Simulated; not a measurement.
# Tc of Re-Rh-Rh-Re stack of (111) layers from its phonons

Aim: the phonon-mediated transition temperature of Re-Rh-Rh-Re stack of (111) layers at ambient pressure, over a range of μ*. The cell shown first is a relaxed one, from steps not shown here.

Main program and level: unnamed code; DFT LDA, scalar-relativistic, plane waves, PAW; PAW set soft_1.

## Step 1: The cell after earlier relaxation steps

The cell holds 4 atoms: 2 Re and 2 Rh. Cell: a = 2.647 Å, b = 2.647 Å, c = 36.964 Å, α = 90.0°, β = 90.0°, γ = 120.0°. Vacuum lies along c.

## Step 2: Resistivity: q 3×3×1, k 9×9×1, scattering 18×18×1

The run that gives the couplings also evaluates McMillan's and Allen and Dynes's formulas and, where asked, the Eliashberg equations, over a range of μ*.

Input file input.yaml:

```yaml
crystal:
  lattice:
    - [2.6465532315, -2.8433e-06, 0.0]
    - [-1.3232741534, 2.2919837526, 0.0]
    - [0.0, 0.0, 36.9635839278]
  atoms:
    - { symbol: Re, position: [0.0, 0.0, 0.1497712831] }
    - { symbol: Rh, position: [0.3333333333, 0.6666666667, 0.2067256143] }
    - { symbol: Rh, position: [0.6666666667, 0.3333333333, 0.2689260442] }
    - { symbol: Re, position: [0.0, 0.0, 0.3258803754] }
  periodic: [true, true, false]
kpoints:
  mp_grid: { grid: [9, 9, 1] }
hamiltonian:
  xc: lda
  pseudopotentials: { kind: paw, paw: { folder: soft_1 }, xc_functional: pbe }
scf:
  occupations: { method: methfessel_paxton, width: 0.2 }
output:
  eigenvalues: true
phonons:
  method: dfpt
  qmesh: [3, 3, 1]
  temperatures: { t_max: 1000, t_step: 50 }
  qpath:
    path:
      - [0.0, 0.0, 0.0]
      - [0.5, 0.0, 0.0]
      - [0.33333333, 0.33333333, 0.0]
      - [0.0, 0.0, 0.0]
    npoints: 10
  electrical_resistivity:
    mesh: [18, 18, 1]
    temperatures: [20.0, 50.0, 77.0, 100.0, 150.0, 200.0, 300.0, 400.0, 600.0, 800.0]
  superconductivity: { mesh: [18, 18, 1] }
```

The run is started by

```bash
$ dft run input.yaml --threads 4 --pin off --max-ram 12288MiB --backend cpu --events-out ev --progress --plain --runs-dir out
```

Numbers of over 12 decimals in the logs are rounded to 6 here.

Output:

```text
Warning: crystal.symmetry: narrowed to the stabiliser of the run's FFT grids — unitary ops 12 → 6. A phonons.method: dfpt run fills in the rows of the dynamical matrix that it does not solve by its symmetry operations, which is exact only for operations that map its FFT grids onto themselves: filled in by any other, the frequencies could depend on the order in which like atoms are typed, or, by more than the grids' own error, on where the crystal sits among the grids' points. Excluded: 6 operations. The run can therefore solve more perturbations, solve them on more k-points, or both, and cost more. [rest of the remark cut]
Engine: dft, aarch64-unknown-linux-gnu
Pseudopotentials: kind: paw
Pseudopotential: Re, paw, valence charge 15, recommended cutoff 420 eV (normal), soft_1/Re.paw
Pseudopotential: Rh, paw, valence charge 17, recommended cutoff 420 eV (normal), soft_1/Rh.paw
Functional definition: SPW92
  exchange = slater_x
  correlation = pw_c
Crystal: 4 atoms, lattice volume = 224.216 Å³
Basis set: ecut = 420 eV, 4473 PW (Γ), exchange–correlation on 36×36×500 points (8 copies of the dense FFT grid, shifted against one another)
Bands: 39, of which v1, the nominal top of the filled ones, is band 32 counted from 1 (31 counted from 0)
Symmetry: 12 space group operations
k-points: 12 of 81 (irreducible under 6 space group operations, time reversal used)
Non-local potential: Re, projectors of the file, l = 0: 3, l = 1: 2, l = 2: 2, l = 3: 1
Non-local potential: Rh, projectors of the file, l = 0: 3, l = 1: 2, l = 2: 2, l = 3: 1
PAW form: soft (Blöchl's): semilocal exchange-correlation on the pseudo side does not see the compensation charge
PAW frozen core: Re, regenerated for the run's functional, and the local potential with it (the file was generated under x = pbe(κ = 0.804, μ = 0.219515), c = pbe(β = 0.066725))
PAW frozen core: Rh, regenerated for the run's functional, and the local potential with it (the file was generated under x = pbe(κ = 0.804, μ = 0.219515), c = pbe(β = 0.066725))
PAW one-centre angular grid: Re, 590 points (default); XC on 64 Gauss nodes
PAW one-centre angular grid: Rh, 590 points (default); XC on 64 Gauss nodes
Initial density: superposition of atomic densities (neutral atoms: chi_scale 0, normalization atom)
Initial wavefunctions: pseudopotential atomic-orbital guess
Functional: x = slater, c = lda
SCF iter   1: F=—  HF=-33775.216695 eV  |F-HF|=—  |Δ(HF+E_count)|=         —  Δρ=7.56e-2  dr2=3.42e1  ethr=3.10e-3  ⟨swp⟩=15.3  Hψ=3582  notcnv=0
preconditioner: auto → LDOS  [metal: Δε(μ)=0.029 eV  Ē_g=5.838 eV  σ=0.200 eV  W_gap=0.12  n_scr=26 (ndim 8)  ℏωp=14.0 eV  f_vac=0.705  D(μ)=6.60/eV (n_scr^D=26)  β→1.0]
SCF iter   2: F=—  HF=-33774.344126 eV  |F-HF|=—  |Δ(HF+E_count)|=   8.73e-1  S|Δr|=    0.00e0  Δρ=5.47e-2  dr2=8.35e0  ethr=3.10e-3  ⟨swp⟩=5.0  Hψ=1569  notcnv=0  defer=16
SCF iter   3: F=—  HF=-33772.263282 eV  |F-HF|=—  |Δ(HF+E_count)|=    2.08e0  S|Δr|=    0.00e0  Δρ=8.51e-3  dr2=1.17e0  ethr=3.10e-3  ⟨swp⟩=4.2  Hψ=1392  notcnv=0  defer=9
SCF iter   4: F=—  HF=-33772.168425 eV  |F-HF|=—  |Δ(HF+E_count)|=   9.49e-2  S|Δr|=    0.00e0  Δρ=2.87e-3  dr2=2.95e-2  ethr=1.83e-3  ⟨swp⟩=2.9  Hψ=845  notcnv=0  defer=10
SCF iter   5: F=—  HF=-33772.169928 eV  |F-HF|=—  |Δ(HF+E_count)|=   1.50e-3  S|Δr|=    0.00e0  Δρ=1.47e-3  dr2=8.06e-3  ethr=4.61e-5  ⟨swp⟩=4.1  Hψ=1227  notcnv=0  defer=10
SCF iter   6: F=—  HF=-33772.168340 eV  |F-HF|=—  |Δ(HF+E_count)|=   1.59e-3  S|Δr|=    0.00e0  Δρ=4.52e-4  dr2=6.73e-4  ethr=1.26e-5  ⟨swp⟩=3.6  Hψ=1010  notcnv=0  defer=10
SCF iter   7: F=—  HF=-33772.168260 eV  |F-HF|=—  |Δ(HF+E_count)|=   8.01e-5  S|Δr|=    0.00e0  Δρ=1.83e-4  dr2=1.65e-4  ethr=1.05e-6  ⟨swp⟩=4.0  Hψ=1178  notcnv=0  defer=10
SCF iter   8: F=—  HF=-33772.168233 eV  |F-HF|=—  |Δ(HF+E_count)|=   2.72e-5  S|Δr|=    0.00e0  Δρ=7.08e-5  dr2=1.98e-5  ethr=2.58e-7  ⟨swp⟩=3.1  Hψ=897  notcnv=0  defer=10
SCF iter   9: F=—  HF=-33772.168213 eV  |F-HF|=—  |Δ(HF+E_count)|=   1.93e-5  S|Δr|=    0.00e0  Δρ=9.68e-6  dr2=2.84e-7  ethr=3.10e-8  ⟨swp⟩=3.2  Hψ=1049  notcnv=0  defer=10
SCF iter  10: F=—  HF=-33772.168163 eV  |F-HF|=—  |Δ(HF+E_count)|=   5.05e-5  S|Δr|=    0.00e0  Δρ=3.38e-6  dr2=3.57e-8  ethr=4.44e-10  ⟨swp⟩=4.3  Hψ=1313  notcnv=0  defer=10
[...]
SCF 1 converged in 13 iterations: F = -33772.168163 eV  dr2 = 8.60e-12
  greatest PAW one-centre occupation: 0.999 electrons in one spin orbital (limit 2), on the Re atom at site 3 (counted from 0), in its partial waves of l = 0
phonons: the bands overlap, so this run is a metal and interpolates without the dipole-dipole term. If the crystal is really an insulator or semiconductor, its LO-TO splitting is missing
NSCF: frozen V_eff on 12 k-points
NSCF: frozen V_eff on 41 k-points
DFPT response loops at q = (0, 0, 0) (fractional): preconditioner auto → none (partly filled bands, converged f_vac=0.709); β = 0.50; Broyden in place of MSR1
NSCF: frozen V_eff on 162 k-points
DFPT response loops at q = (0, 0.333333, 0) (fractional): mixed as the last ones told, above
NSCF: frozen V_eff on 162 k-points
DFPT response loops at q = (0.333333, 0.333333, 0) (fractional): mixed as the last ones told, above
k-points: 12 of 81
[...]
SCF iter   4: F=—  HF=-33772.168425 eV  |F-HF|=—  |Δ(HF+E_count)|=   9.49e-2  S|Δr|=    0.00e0  Δρ=2.87e-3  dr2=2.95e-2  ethr=1.83e-3  ⟨swp⟩=2.9  Hψ=845  notcnv=0  defer=10
SCF iter   5: F=—  HF=-33772.169928 eV  |F-HF|=—  |Δ(HF+E_count)|=   1.50e-3  S|Δr|=    0.00e0  Δρ=1.47e-3  dr2=8.06e-3  ethr=4.61e-5  ⟨swp⟩=4.1  Hψ=1227  notcnv=0  defer=10
SCF iter   6: F=—  HF=-33772.168340 eV  |F-HF|=—  |Δ(HF+E_count)|=   1.59e-3  S|Δr|=    0.00e0  Δρ=4.52e-4  dr2=6.73e-4  ethr=1.26e-5  ⟨swp⟩=3.6  Hψ=1010  notcnv=0  defer=10
SCF iter   7: F=—  HF=-33772.168260 eV  |F-HF|=—  |Δ(HF+E_count)|=   8.01e-5  S|Δr|=    0.00e0  Δρ=1.83e-4  dr2=1.65e-4  ethr=1.05e-6  ⟨swp⟩=4.0  Hψ=1178  notcnv=0  defer=10
SCF iter   8: F=—  HF=-33772.168233 eV  |F-HF|=—  |Δ(HF+E_count)|=   2.72e-5  S|Δr|=    0.00e0  Δρ=7.08e-5  dr2=1.98e-5  ethr=2.58e-7  ⟨swp⟩=3.1  Hψ=897  notcnv=0  defer=10
SCF iter   9: F=—  HF=-33772.168213 eV  |F-HF|=—  |Δ(HF+E_count)|=   1.93e-5  S|Δr|=    0.00e0  Δρ=9.68e-6  dr2=2.84e-7  ethr=3.10e-8  ⟨swp⟩=3.2  Hψ=1049  notcnv=0  defer=10
SCF iter  10: F=—  HF=-33772.168163 eV  |F-HF|=—  |Δ(HF+E_count)|=   5.05e-5  S|Δr|=    0.00e0  Δρ=3.38e-6  dr2=3.57e-8  ethr=4.44e-10  ⟨swp⟩=4.3  Hψ=1313  notcnv=0  defer=10
[...]
100.00      6.8598e0              no      6.8598e0      6.8598e0      0.0000e0        7.8278e0          6.8356e0
    150.00      1.3462e1              no      1.3462e1      1.3462e1      0.0000e0        1.4474e1          1.3288e1
    200.00      1.9786e1              no      1.9786e1      1.9786e1      0.0000e0        2.0938e1          1.9481e1
    300.00      3.1898e1             yes      3.1898e1      3.1898e1      0.0000e0        3.3553e1          3.1369e1
    400.00      4.3811e1             yes      4.3811e1      4.3811e1      0.0000e0        4.6140e1          4.3075e1
    600.00      6.7837e1             yes      6.7837e1      6.7837e1      0.0000e0        7.1849e1          6.6686e1
    800.00      9.2294e1             yes      9.2294e1      9.2294e1      0.0000e0        9.8277e1          9.0680e1
  sheet resistance at 20 K: 0.04460 Ω
  mean free path at 20 K (of a tensor half of its trace): 11811 nm by what each carries, 8543 by the Fermi surface alone
  sheet resistance at 50 K: 3.084 Ω
  mean free path at 50 K (of a tensor half of its trace): 176 nm by what each carries, 124 by the Fermi surface alone
  Hall coefficient in a weak field at 50 K (along the normal): 2.865e-10 m³/C (as a tensor it moves by 34.3 % between the two finest meshes); by each state's relaxation time: 2.587e-10 m³/C; by a constant relaxation time: 2.508e-10 m³/C
  sheet resistance at 77 K: 10.57 Ω
  mean free path at 77 K (of a tensor half of its trace): 47.4 nm by what each carries, 36.0 by the Fermi surface alone
  Hall coefficient in a weak field at 77 K (along the normal): 3.469e-10 m³/C (as a tensor it moves by 22.1 % between the two finest meshes); by each state's relaxation time: 2.879e-10 m³/C; by a constant relaxation time: 2.505e-10 m³/C
  sheet resistance at 100 K: 18.56 Ω
  mean free path at 100 K (of a tensor half of its trace): 25.7 nm by what each carries, 20.5 by the Fermi surface alone
  Hall coefficient in a weak field at 100 K (along the normal): 3.696e-10 m³/C (as a tensor it moves by 17.8 % between the two finest meshes); by each state's relaxation time: 2.960e-10 m³/C; by a constant relaxation time: 2.503e-10 m³/C
  sheet resistance at 150 K: 36.42 Ω
  mean free path at 150 K (of a tensor half of its trace): 12.4 nm by what each carries, 10.5 by the Fermi surface alone
  Hall coefficient in a weak field at 150 K (along the normal): 3.845e-10 m³/C (as a tensor it moves by 13.8 % between the two finest meshes); by each state's relaxation time: 3.009e-10 m³/C; by a constant relaxation time: 2.497e-10 m³/C
  sheet resistance at 200 K: 53.53 Ω
  mean free path at 200 K (of a tensor half of its trace): 8.32 nm by what each carries, 7.12 by the Fermi surface alone
  Hall coefficient in a weak field at 200 K (along the normal): 3.877e-10 m³/C (as a tensor it moves by 12.2 % between the two finest meshes); by each state's relaxation time: 3.024e-10 m³/C; by a constant relaxation time: 2.491e-10 m³/C
  sheet resistance at 300 K: 86.30 Ω
  mean free path at 300 K (of a tensor half of its trace): 5.12 nm by what each carries, 4.41 by the Fermi surface alone
  Hall coefficient in a weak field at 300 K (along the normal): 3.888e-10 m³/C (as a tensor it moves by 10.2 % between the two finest meshes); by each state's relaxation time: 3.030e-10 m³/C; by a constant relaxation time: 2.475e-10 m³/C
  sheet resistance at 400 K: 118.5 Ω
  mean free path at 400 K (of a tensor half of its trace): 3.73 nm by what each carries, 3.21 by the Fermi surface alone
  Hall coefficient in a weak field at 400 K (along the normal): 3.880e-10 m³/C (as a tensor it moves by 9.1 % between the two finest meshes); by each state's relaxation time: 3.022e-10 m³/C; by a constant relaxation time: 2.456e-10 m³/C
  sheet resistance at 600 K: 183.5 Ω
  mean free path at 600 K (of a tensor half of its trace): 2.42 nm by what each carries, 2.08 by the Fermi surface alone
  Hall coefficient in a weak field at 600 K (along the normal): 3.844e-10 m³/C (as a tensor it moves by 7.9 % between the two finest meshes); by each state's relaxation time: 2.988e-10 m³/C; by a constant relaxation time: 2.410e-10 m³/C
  sheet resistance at 800 K: 249.7 Ω
  mean free path at 800 K (of a tensor half of its trace): 1.80 nm by what each carries, 1.53 by the Fermi surface alone
  Hall coefficient in a weak field at 800 K (along the normal): 3.811e-10 m³/C (as a tensor it moves by 7.4 % between the two finest meshes); by each state's relaxation time: 2.955e-10 m³/C; by a constant relaxation time: 2.358e-10 m³/C
  the resistivity times a path that all electrons share, by the Fermi surface of the deck's mesh alone (half of the trace): 1.408e-15 Ω·m²
  not converged in the mesh (λ; λ_tr; the resistivity at 20 K by 5.10 %; the resistivity at 50 K by 12.16 %; the resistivity at 77 K by 9.04 %; the resistivity at 100 K by 6.64 %; the resistivity at 150 K by 4.00 %; the resistivity at 200 K by 3.02 %): between neighbouring meshes, the two finest first, λ moves by 10.22 %, λ_tr by 12.72 % and the resistivity by up to 12.16 %; an estimate, no bound, puts it up to 7.0e-7 % above the Boltzmann equation's exact value after up to 6 iterations (at most 30 are made, fewer where the estimate is under 1.0e-6 % of each spin channel's own resistivity)
  vibrations of 9 cells: unjudged by the run; compare a larger repeat
  the changes of the potential over all sites missed a rigid shift's by 0.19 % (the site terms' by 0.00 %)
--- Superconductivity: potentials and phonons of a 3×3×1 supercell ---
           mesh         λ    ħω_log (meV)  μ* declared at (meV)
        18×18×1    0.5790          17.310               19.213
          9×9×1    0.6382          17.120               18.981
  λ by the species' shares of the modes' patterns: Re 0.3451, Rh 0.2339
  with the Fermi level up to 31.5 meV (the hardest mode) off, states and modes as they are: density of states 1.8649 to 2.0140 /eV of one spin and cell, λ 0.5547 to 0.6184
  transition temperature on the deck's mesh (K), isotropic and anisotropic, restricted to the Fermi surface (FSR) and over the full bandwidth (FBW), and the last with the density of states resolved in a narrower window:
        μ*   McMillan   Allen–Dynes      iso. FSR      iso. FBW    aniso. FSR    aniso. FBW  narrow window
      0.08      5.097         5.244         4.970         4.970         5.423         5.438          5.437
      0.10      4.114         4.223         3.913         3.913         4.372         4.384          4.382
      0.12      3.229         3.307         2.995         2.995         3.451         3.461          3.459
      0.13      2.826         2.892         2.588         2.589         3.039         3.049          3.046
      0.14      2.450         2.505         2.216         2.218         2.660         2.670          2.667
      0.16      1.784         1.821         1.575         1.579         1.998         2.008          2.004
      0.20      0.799         0.813         0.680         0.687         1.031         1.041          1.036
  isotope coefficients −∂ln Tc/∂ln M under μ* = 0.13, the force constants as they are, of the isotropic transitions restricted to the Fermi surface and over the full bandwidth: Re 0.278 and 0.278, Rh 0.095 and 0.095
  gaps at the Fermi level over the full bandwidth under μ* = 0.1, 1.096 K: 0.367 to 0.921 meV
  gaps at the Fermi level over the full bandwidth under μ* = 0.13, 0.762 K: 0.219 to 0.658 meV
  gaps at the Fermi level over the full bandwidth under μ* = 0.16, 0.502 K: 0.116 to 0.447 meV
  not converged in the mesh (λ, the transition temperature): between neighbouring meshes, the two finest first, λ moves by 10.22 % and the anisotropic transition temperature over the full bandwidth at μ* = 0.13 by 45.48 %; converged means that the two finest part by at most 2.00 % and 5.00 %
  vibrations of 9 cells: unjudged by the run; compare a larger repeat
  the changes of the potential over all sites missed a rigid shift's by 0.19 % (the site terms' by 0.00 %)
[key lines of the parts left out:]
SCF converged after 13 iterations
Free energy (F): -33772.168163 eV
Fermi energy:    -5.758740 eV
```

It took 18 min on 4 threads of Arm Neoverse N1, shared host; peak memory 2.7 GiB; 68 min of CPU time.

In the SCF lines HF is the Harris–Foulkes energy and dr2 the Hartree energy of the density residual, in eV; the loop may stop once dr2 is under the threshold and the program's other checks hold. Hψ counts applications of the Hamiltonian.

Numbers from this step:

| Item | Value |
| --- | --- |
| metallic on mesh | yes |
| gap on the k-mesh | 0 eV |
| zero-point energy | 0.1178 eV/cell |
| share of imaginary modes in the plain interpolation between solved wavevectors | 0 |
| highest frequency, solved or plainly interpolated | 254.5 cm⁻¹ |
| cell height | 36.96 Å |
| sheet resistance 300K | 86.3 Ω/square, mean in the plane |
| resistivity at 300 K | 31.9 μΩ cm, mean of the axes, of the whole cell with its vacuum |
| coupling constant λ | 0.579 |
| density of states at the Fermi level | 1.92 states/eV a spin and cell |
| log mean phonon energy ħω_log | 17.31 meV |
| transport coupling constant λ_tr | 0.5677, 0.5677, 0 (xx, yy, zz) |
| Drude plasma energy | 4.449, 4.449, 0 eV (xx, yy, zz), of the whole cell with its vacuum |
| second-moment phonon energy ħω₂ | 19.21 meV |

Transition temperatures:

```tsv
μ*	McMillan Tc (K)	Allen–Dynes Tc (K)	isotropic Fermi-surface Tc (K)	isotropic full bandwidth Tc (K)	anisotropic Fermi-surface Tc (K)	anisotropic full bandwidth Tc (K)	anisotropic narrow window Tc (K)
0.08	5.1	5.24	4.97	4.97	5.42	5.44	5.44
0.1	4.11	4.22	3.91	3.91	4.37	4.38	4.38
0.12	3.23	3.31	2.99	2.99	3.45	3.46	3.46
0.13	2.83	2.89	2.59	2.59	3.04	3.05	3.05
0.14	2.45	2.5	2.22	2.22	2.66	2.67	2.67
0.16	1.78	1.82	1.58	1.58	2	2.01	2
0.2	0.799	0.813	0.68	0.687	1.03	1.04	1.04
```

(Continued in part 2 of 2.)

[Logs are printed without paths, hosts, clocks, repeated set-up lines and the standing remarks that a program may print on its own settings, such as how far it seeks lower states.]

[Hosts, paths, dates, database ids (printed as entryN), source tags and the programs' standing remarks are cut or masked in the printed files.]
